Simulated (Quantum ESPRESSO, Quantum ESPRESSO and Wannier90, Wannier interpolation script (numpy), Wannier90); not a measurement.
# 2H CrFI monolayer: intrinsic Hall effects

Wanted: a Wannier model of 2H CrFI monolayer with spin–orbit coupling, checked against the run, and its Hall response.

Program: Quantum ESPRESSO and Wannier90. Level of theory: PBE with U = 1.75 eV on Cr, plane waves, spinors with spin–orbit coupling; Wannier interpolation. Results are calculated unless marked as measured.

## (1) Set-up

The cell holds 3 atoms: 1 Cr, 1 F and 1 I. Cell: a = 3.019 Å, b = 3.019 Å, c = 15.990 Å, α = 90.0°, β = 90.0°, γ = 120.0°. own sheet built from covalent radii, 13 A of vacuum; start for a relaxation. Vacuum lies along c.

 

## (2) Coarse relaxation

The built sheet is only a guess, so atoms and in-plane cell are relaxed first, cheaply: no spin–orbit coupling and a coarse mesh. The height of the cell is held.

Input file relax.in:

```
&control
  calculation = 'vc-relax', prefix = 'w', outdir = './tmp', pseudo_dir = './pseudo', forc_conv_thr = 2e-03, etot_conv_thr = 1e-5, nstep = 45
/
&system
  ibrav = 0, nat = 3, ntyp = 3
  ecutwfc = 85
  occupations = 'smearing', smearing = 'fd', degauss = 0.003675
  nspin = 2
  starting_magnetization(1) = 0.321
/
&electrons
  conv_thr = 1e-09, mixing_beta = 0.4, electron_maxstep = 100
/
&ions
/
&cell
  cell_dofree = '2Dxy', press_conv_thr = 2.0
/
CELL_PARAMETERS angstrom
 3.0193800000 0.0000000000 0.0000000000
 -1.5096900000 2.6148600000 0.0000000000
 0.0000000000 0.0000000000 15.9900000000
ATOMIC_SPECIES
 Cr 1.0 Cr.upf
 F 1.0 F.upf
 I 1.0 I.upf
ATOMIC_POSITIONS crystal
 Cr 0.0000000000 0.0000000000 0.5249999300
 F 0.3333333300 0.6666666700 0.5809365900
 I 0.3333333300 0.6666666700 0.3940634800
K_POINTS automatic
 6 6 1 0 0 0
HUBBARD ortho-atomic
 U Cr-3d 1.75
```

Command:

```sh
> OMP_NUM_THREADS=1 mpirun -n 4 pw.x -nk 4 -in relax.in > relax.out
```

The log of the run:

```text
[excerpt: banner, timings and solver notes left out]
Program PWSCF v.7.5 starts
     bravais-lattice index     =            0
     lattice parameter (alat)  =       5.7058  a.u.
     unit-cell volume          =     851.9445 (a.u.)^3
     number of atoms/cell      =            3
     number of atomic types    =            3
     number of electrons       =        28.00
     number of Kohn-Sham states=           18
[...]
Called by h_psi:
                                        0.00s GPU  (    2495 calls)
     General routines
     Parallel routines
     Hubbard U routines
=------------------------------------------------------------------------------=
   JOB DONE.
=------------------------------------------------------------------------------=
=------------------------------------------------------------------------------=
   JOB DONE.
=------------------------------------------------------------------------------=
[key lines of the parts left out:]
!    total energy              =    -253.15543359 Ry
total magnetization       =     4.08 Bohr mag/cell
the Fermi energy is    -0.2284 ev
convergence has been achieved in  16 iterations
```

Elapsed: 4.2 min, on 4 MPI ranks of Arm Neoverse V2, shared host; 17 min of CPU time.

Over 14 geometries the lattice constant goes from 3.019 to 3.434 Å and the thickness between the outer atoms from 2.99 to 3.10 Å; the total force ends at 0.0032 eV/Å.

## (3) Relaxation

A finer mesh and a tighter force limit carry the relaxation on; a new start also renews the basis for the changed cell.

Input file relax.in:

```
&control
  calculation = 'vc-relax', prefix = 'w', outdir = './tmp', pseudo_dir = './pseudo', forc_conv_thr = 4e-04, etot_conv_thr = 1e-5, nstep = 45
/
&system
  ibrav = 0, nat = 3, ntyp = 3
  ecutwfc = 85
  occupations = 'smearing', smearing = 'fd', degauss = 0.003675
  nspin = 2
  starting_magnetization(1) = 0.321
/
&electrons
  conv_thr = 1e-09, mixing_beta = 0.4, electron_maxstep = 100
/
&ions
/
&cell
  cell_dofree = '2Dxy', press_conv_thr = 0.5
/
CELL_PARAMETERS angstrom
 3.4343367758 0.0000000000 0.0000000000
 -1.7171683879 2.9742228930 0.0000000000
 0.0000000000 0.0000000000 15.9900000000
ATOMIC_SPECIES
 Cr 1.0 Cr.upf
 F 1.0 F.upf
 I 1.0 I.upf
ATOMIC_POSITIONS crystal
 Cr 0.0000000000 0.0000000000 0.5226021544
 F 0.3333333333 0.6666666667 0.5854854309
 I 0.3333333333 0.6666666667 0.3919124147
K_POINTS automatic
 8 8 1 0 0 0
HUBBARD ortho-atomic
 U Cr-3d 1.75
```

The log of the run:

```text
[excerpt: banner, timings and solver notes left out]
[banner, memory and clock lines left out]
     bravais-lattice index     =            0
     lattice parameter (alat)  =       6.4900  a.u.
     unit-cell volume          =    1102.2027 (a.u.)^3
     number of atoms/cell      =            3
     number of atomic types    =            3
     number of electrons       =        28.00
[...]
total   stress  (Ry/bohr**3)                   (kbar)     P=        1.17
   0.00001411  -0.00000000   0.00000000            2.08       -0.00        0.00
   0.00000000   0.00001411   0.00000000            0.00        2.08        0.00
   0.00000000   0.00000000  -0.00000438            0.00        0.00       -0.64
     XML data file, charge density, pseudopotentials, collected wavefunctions
                                        0.00s GPU  (    2559 calls)
     Hubbard U routines
     Hubbard U routines
[key lines of the parts left out:]
!    total energy              =    -253.16360606 Ry
total magnetization       =     4.00 Bohr mag/cell
the Fermi energy is    -0.8307 ev
convergence has been achieved in  16 iterations
```

It took 5 min on 4 MPI ranks.

Over 13 geometries the lattice constant goes from 3.434 to 3.587 Å and the thickness between the outer atoms from 3.10 to 3.00 Å; the total force ends at 0.0084 eV/Å.

## (4) SCF on spinors

Without spin–orbit coupling the anomalous Hall conductivity of a collinear magnet vanishes, so the run uses two-component states. It also sets the energy scale for the windows of the Wannier step. With the coupling on, the direction of the moments lowers the symmetry and decides which components may be finite.

Starting order: parallel moments, majority spin along (0.00, 0.00, 1.00).

Input file scf.in:

```
&control
  calculation = 'scf', prefix = 'w', outdir = './tmp', pseudo_dir = './pseudo'
/
&system
  ibrav = 0, nat = 3, ntyp = 3
  ecutwfc = 80
  occupations = 'smearing', smearing = 'fd', degauss = 0.003675
  nbnd = 39
  noncolin = .true., lspinorb = .true.
  starting_magnetization(1) = 0.321, angle1(1) = 0.0000, angle2(1) = 0.0000
/
&electrons
  conv_thr = 1e-09, mixing_beta = 0.2, mixing_mode = 'plain', electron_maxstep = 100
/
CELL_PARAMETERS angstrom
 3.58679183 0.00000000 0.00000000
 -1.79339592 3.10625284 0.00000000
 0.00000000 0.00000000 15.99000000
ATOMIC_SPECIES
 Cr 1.0 Cr.upf
 F 1.0 F.upf
 I 1.0 I.upf
ATOMIC_POSITIONS crystal
 Cr -0.00000000 -0.00000000 0.52177623
 F 0.33333333 0.66666667 0.58282888
 I 0.33333333 0.66666667 0.39539489
K_POINTS automatic
 5 5 1 0 0 0
HUBBARD ortho-atomic
 U Cr-3d 1.75
```

Command:

```sh
> OMP_NUM_THREADS=1 mpirun -n 4 pw.x -nk 4 -in scf.in > scf.out
```

The log of the run:

```text
[excerpt: banner, timings and solver notes left out]
[banner, memory and clock lines left out]
     bravais-lattice index     =            0
     lattice parameter (alat)  =       6.7781  a.u.
     unit-cell volume          =    1202.2313 (a.u.)^3
     number of atoms/cell      =            3
     number of atomic types    =            3
     number of electrons       =        28.00
     number of Kohn-Sham states=           39
     kinetic-energy cutoff     =      80.0000  Ry
     charge density cutoff     =     320.0000  Ry
     scf convergence threshold =      1.0E-09
     mixing beta               =       0.2000
     number of iterations used =            8  plain     mixing
     Exchange-correlation= PBE
                           (   1   4   3   4   0   0   0)
     Noncollinear calculation with spin-orbit
     Hubbard projectors: ortho-atomic
     Hubbard parameters of DFT+U (Dudarev formulation) in eV:
     U(Cr-3d) =  1.7500
     Internal variables: lda_plus_u =T, lda_plus_u_kind = 0
     Internal variables: orbital_resolved =F, hub_pot_fix =F, apply_U = F
     celldm(1)=   6.778054  celldm(2)=   0.000000  celldm(3)=   0.000000
     celldm(4)=   0.000000  celldm(5)=   0.000000  celldm(6)=   0.000000
     crystal axes: (cart. coord. in units of alat)
               a(1) = (   1.000000   0.000000   0.000000 )
               a(2) = (  -0.500000   0.866025   0.000000 )
               a(3) = (   0.000000   0.000000   4.458023 )
     reciprocal axes: (cart. coord. in units 2 pi/alat)
               b(1) = (  1.000000  0.577350 -0.000000 )
               b(2) = (  0.000000  1.154701  0.000000 )
               b(3) = (  0.000000 -0.000000  0.224315 )
     PseudoPot. # 1 for Cr read from file:
     ./pseudo/Cr.upf
     Pseudo is Norm-conserving + core correction, Zval = 14.0
     Generated using ONCVPSP code by D. R. Hamann
     PseudoPot. # 2 for F  read from file:
     ./pseudo/F.upf
     Pseudo is Norm-conserving + core correction, Zval =  7.0
     Generated using ONCVPSP code by D. R. Hamann
     PseudoPot. # 3 for I  read from file:
     ./pseudo/I.upf
     Pseudo is Norm-conserving + core correction, Zval =  7.0
     Generated using ONCVPSP code by D. R. Hamann
     atomic species   valence    mass     pseudopotential
     Cr               14.00     1.00000     Cr( 1.00)
     F                 7.00     1.00000     F ( 1.00)
[... cut ...]
          k = 0.2000 0.3464 0.0000 ( 14538 PWs)   bands (ev):
   -72.9427 -68.7738 -44.7551 -44.5561 -44.0256 -40.3598 -40.3521 -39.7239
   -23.6523 -23.5749 -13.8984 -13.7355  -6.2168  -5.9270  -5.8625  -5.7305
    -5.5426  -5.4131  -5.0560  -4.9571  -3.8004  -3.6162  -3.2922  -3.0671
    -2.4252  -1.8065  -1.5796  -1.1533  -0.7122   2.2952   2.9672   3.0168
     3.1941   3.5093   3.9717   4.4051   4.6538   5.1154   5.5625
          k = 0.2000 0.5774 0.0000 ( 14498 PWs)   bands (ev):
   -72.9426 -68.7732 -44.7579 -44.5553 -44.0296 -40.3587 -40.3570 -39.7275
   -23.6389 -23.5523 -13.4608 -13.2898  -6.3932  -6.1593  -5.9426  -5.7295
    -5.6382  -5.5566  -5.4972  -5.3296  -4.3628  -4.0696  -3.3422  -3.0343
    -2.4185  -2.1025  -1.6097  -0.9430  -0.7066   2.1994   2.9677   3.0006
     3.3507   3.4322   4.0802   4.5035   4.6185   6.1037   6.3230
          k =-0.2000 0.3464 0.0000 ( 14538 PWs)   bands (ev):
   -72.9427 -68.7738 -44.7564 -44.5561 -44.0240 -40.3598 -40.3494 -39.7270
   -23.6534 -23.5737 -13.8981 -13.7381  -6.2093  -5.9307  -5.8655  -5.7262
    -5.5288  -5.4264  -5.0611  -4.9598  -3.7141  -3.6897  -3.2760  -3.0591
    -2.4474  -1.7829  -1.5529  -1.2803  -0.6674   2.3425   2.9625   3.0252
     3.1723   3.5174   3.9299   4.4208   4.6458   5.1331   5.6131
          k =-0.2000 0.5774 0.0000 ( 14498 PWs)   bands (ev):
   -72.9426 -68.7732 -44.7601 -44.5553 -44.0271 -40.3587 -40.3526 -39.7324
   -23.6406 -23.5505 -13.4601 -13.2946  -6.3584  -6.1905  -5.9422  -5.7231
    -5.6411  -5.5769  -5.4775  -5.3275  -4.3283  -4.0591  -3.3883  -3.0360
    -2.4674  -2.0815  -1.5451  -0.9565  -0.7659   2.2492   2.9969   3.0056
     3.3628   3.4295   4.0178   4.5001   4.6305   6.1010   6.3276
     the Fermi energy is    -0.8070 ev
!    total energy              =    -253.15935694 Ry
     estimated scf accuracy    <          9.8E-10 Ry
     smearing contrib. (-TS)   =      -0.00110993 Ry
     internal energy E=F+TS    =    -253.15824701 Ry
     The total energy is F=E-TS. E is the sum of the following terms:
     one-electron contribution =    -825.30672344 Ry
     hartree contribution      =     416.08038491 Ry
     xc contribution           =     -45.66279603 Ry
     ewald contribution        =     201.68805260 Ry
     Hubbard energy            =       0.04283496 Ry
     total magnetization       =    -0.00     0.00     4.04 Bohr mag/cell
     absolute magnetization    =     4.62 Bohr mag/cell
     convergence has been achieved in  22 iterations
     XML data file, charge density, pseudopotentials, collected wavefunctions
                                        0.00s GPU  (     157 calls)
     Hubbard U routines
Note: The following floating-point exceptions are signalling: IEEE_UNDERFLOW_FLAG
Note: The following floating-point exceptions are signalling: IEEE_UNDERFLOW_FLAG
Note: The following floating-point exceptions are signalling: IEEE_UNDERFLOW_FLAG
Note: The following floating-point exceptions are signalling: IEEE_UNDERFLOW_FLAG
Note: The following floating-point exceptions are signalling: IEEE_UNDERFLOW_FLAG
Note: The following floating-point exceptions are signalling: IEEE_UNDERFLOW_FLAG
Note: The following floating-point exceptions are signalling: IEEE_UNDERFLOW_FLAG
```

The job ended after 77 s (4 MPI ranks).

Read from the output:

| Property | Result |
| --- | --- |
| Fermi energy | -0.807 eV |
| magnetization | 0, 0, 4.04 μB |
| absolute magnetization | 4.62 μB |

Spin moment in the sphere by atom:

| atom | x (μB) | y (μB) | z (μB) | size |
| --- | --- | --- | --- | --- |
| Cr1 | 0.00 | 0.00 | 3.56 | 3.56 |
| F2 | 0.00 | 0.00 | 0.03 | 0.03 |
| I3 | 0.00 | 0.00 | -0.23 | 0.23 |

The run ends ferromagnetic, in the typed pattern.

## (5) Reference path

A path that lies mostly off the mesh serves as the test of the interpolation.

Input file bands.in:

```
&control
  calculation = 'bands', prefix = 'w', outdir = './tmp', pseudo_dir = './pseudo', verbosity = 'low'
/
&system
  ibrav = 0, nat = 3, ntyp = 3
  ecutwfc = 80
  occupations = 'smearing', smearing = 'fd', degauss = 0.003675
  nbnd = 39
  noncolin = .true., lspinorb = .true.
  starting_magnetization(1) = 0.321, angle1(1) = 0.0000, angle2(1) = 0.0000
/
&electrons
  conv_thr = 1e-09, mixing_beta = 0.2, mixing_mode = 'plain', electron_maxstep = 100, diago_full_acc = .true.
/
CELL_PARAMETERS angstrom
 3.58679183 0.00000000 0.00000000
 -1.79339592 3.10625284 0.00000000
 0.00000000 0.00000000 15.99000000
ATOMIC_SPECIES
 Cr 1.0 Cr.upf
 F 1.0 F.upf
 I 1.0 I.upf
ATOMIC_POSITIONS crystal
 Cr -0.00000000 -0.00000000 0.52177623
 F 0.33333333 0.66666667 0.58282888
 I 0.33333333 0.66666667 0.39539489
K_POINTS crystal_b
4
 0.00000000 0.00000000 0.00000000 10
 0.50000000 -0.00000000 0.00000000 10
 0.33333333 0.33333333 0.00000000 10
 0.00000000 0.00000000 0.00000000 10
HUBBARD ortho-atomic
 U Cr-3d 1.75
```

Command:

```sh
> OMP_NUM_THREADS=1 mpirun -n 4 pw.x -nk 4 -in bands.in > bands.out
```

The log of the run:

```text
[excerpt: banner, timings and solver notes left out]
[banner, memory and clock lines left out]
     bravais-lattice index     =            0
     lattice parameter (alat)  =       6.7781  a.u.
     unit-cell volume          =    1202.2313 (a.u.)^3
     number of atoms/cell      =            3
     number of atomic types    =            3
     number of electrons       =        28.00
     number of Kohn-Sham states=           39
     kinetic-energy cutoff     =      80.0000  Ry
     charge density cutoff     =     320.0000  Ry
     Exchange-correlation= PBE
[...]
3.0794   3.1534   3.5742   3.5897   3.6301   3.7297   4.2965
          k = 0.0000 0.0000 0.0000 ( 14571 PWs)   bands (ev):
   -72.9436 -68.7746 -44.7463 -44.5579 -44.0145 -40.3627 -40.3387 -39.7123
   -23.6952 -23.6373 -14.8395 -14.6762  -6.4705  -6.0384  -5.8042  -5.7787
    -5.3257  -5.2851  -4.3063  -4.1093  -2.6491  -2.4231  -2.1799  -1.6548
    -1.3174  -1.2918  -0.8297  -0.5856   0.1545   0.9707   1.7679   3.0583
     3.0761   3.1575   3.5278   3.5866   3.6197   3.6384   4.2273
     XML data file, pseudopotentials, collected wavefunctions
                                        0.00s GPU  (     472 calls)
     Hubbard U routines
     Hubbard U routines
```

It took 1.9 min on 4 MPI ranks; 7.7 min of CPU time.

## (6) Non-self-consistent run

This interface needs every point of a uniform mesh, without symmetry, and many empty states for the outer window.

Input file nscf.in:

```
&control
  calculation = 'nscf', prefix = 'w', outdir = './tmp', pseudo_dir = './pseudo', verbosity = 'low'
/
&system
  ibrav = 0, nat = 3, ntyp = 3
  ecutwfc = 80
  occupations = 'smearing', smearing = 'fd', degauss = 0.003675
  nbnd = 102
  noncolin = .true., lspinorb = .true.
  starting_magnetization(1) = 0.321, angle1(1) = 0.0000, angle2(1) = 0.0000
  nosym = .true., noinv = .true.
/
&electrons
  conv_thr = 1e-09, mixing_beta = 0.2, mixing_mode = 'plain', electron_maxstep = 100, diago_full_acc = .true.
/
CELL_PARAMETERS angstrom
 3.58679183 0.00000000 0.00000000
 -1.79339592 3.10625284 0.00000000
 0.00000000 0.00000000 15.99000000
ATOMIC_SPECIES
 Cr 1.0 Cr.upf
 F 1.0 F.upf
 I 1.0 I.upf
ATOMIC_POSITIONS crystal
 Cr -0.00000000 -0.00000000 0.52177623
 F 0.33333333 0.66666667 0.58282888
 I 0.33333333 0.66666667 0.39539489
K_POINTS crystal
25
 0.0000000000 0.0000000000 0.0000000000 0.04000000
 0.0000000000 0.2000000000 0.0000000000 0.04000000
 0.0000000000 0.4000000000 0.0000000000 0.04000000
 ... (the rest of the uniform mesh)
HUBBARD ortho-atomic
 U Cr-3d 1.75
```

Command:

```sh
> OMP_NUM_THREADS=1 mpirun -n 4 pw.x -nk 4 -in nscf.in > nscf.out
```

The log of the run:

```text
[excerpt: banner, timings and solver notes left out]
[banner, memory and clock lines left out]
     bravais-lattice index     =            0
     lattice parameter (alat)  =       6.7781  a.u.
     unit-cell volume          =    1202.2313 (a.u.)^3
     number of atoms/cell      =            3
     number of atomic types    =            3
     number of electrons       =        28.00
     number of Kohn-Sham states=          102
     kinetic-energy cutoff     =      80.0000  Ry
     charge density cutoff     =     320.0000  Ry
[...]
12.4234  12.5568  12.6645  12.8595  13.7476  13.9730  14.0760  14.2236
    14.3025  14.4210  14.4361  14.5780  15.1938  15.3356  15.3577  15.6960
    15.7437  16.0236  16.2978  16.5736  17.0829  17.3309  17.4650  17.7853
    17.7982  17.9559  17.9869  18.0901  18.2449  18.3582  18.8701  19.1342
    19.5595  19.7097  20.0183  20.2657  20.3416  20.4828
     the Fermi energy is    -0.8068 ev
     (compare with:    -0.8070 eV, computed in scf)
     XML data file, pseudopotentials, collected wavefunctions
                                        0.00s GPU  (     551 calls)
     Hubbard U routines
     Hubbard U routines
```

It took 7.3 min on 4 MPI ranks.

## (7) Overlaps, projections and spin matrices

Overlaps between neighbouring points give spreads and the position operator; the spin matrices serve the spin current.

Input file pw2wan.in:

```
&inputpp
  outdir = './tmp', prefix = 'w', seedname = 'w'
  write_mmn = .true., write_amn = .true., write_spn = .true., spn_formatted = .true.
/
```

Command:

```sh
> OMP_NUM_THREADS=1 mpirun -n 4 pw2wannier90.x -in pw2wan.in > pw2wannier90.out
```

The log of the run:

```text
[excerpt: banner, timings and solver notes left out]
[banner, memory and clock lines left out]
     Reading nscf_save data
     ./tmp/w.save/
     IMPORTANT: XC functional enforced from input :
     Exchange-correlation= PBE
                           (   1   4   3   4   0   0   0)
     Any further DFT definition will be discarded
     Please, verify this is what you really want
     Reading collected, re-writing distributed wavefunctions
      Spin CASE ( non-collinear )
  Wannier mode is: standalone
  -----------------
  *** Reading nnkp
  -----------------
[...]
0.000000    0.000000    2.326107  2  1  1    1.000000
[... cut ...]
  *** Compute  A projections
  Number of local k points =       25
  AMN calculated
  ---------------
  *** Compute  M
  ---------------
  Number of local k points =       25
  MMN calculated
  ------------------
  *** Compute  Spin
  ------------------
  Number of local k points =       25
  SPIN calculated
  *** Orbital terms are not computed
  *** SHC terms are not computed
  ----------------
  *** Write bands
  ----------------
  *** Plot info is not printed
  *** Parity info is not printed
  ------------
  *** Stop pp
  ------------
     Internal routines:
     Internal routines:
```

Wall time 50 s (4 MPI ranks); 3.3 min of CPU time.

[end of part 1 of 3]

[Logs and program files are shortened in this print: banners, set-up blocks, solver, clock and traceback lines can be left out without a mark of their own.]

[Logs are printed without paths, hosts, clocks, repeated set-up lines and the standing remarks that a program may print on its own settings, such as how far it seeks lower states.]

[Hosts, paths, dates, database ids (printed as entryN), source tags and the programs' standing remarks are cut or masked in the printed files.]

[Where a cell is said to come from a database of computed structures, the database is the Materials Project.]

[Lattice constants of own cells that a recipe calls measured were typed without a cited source.]
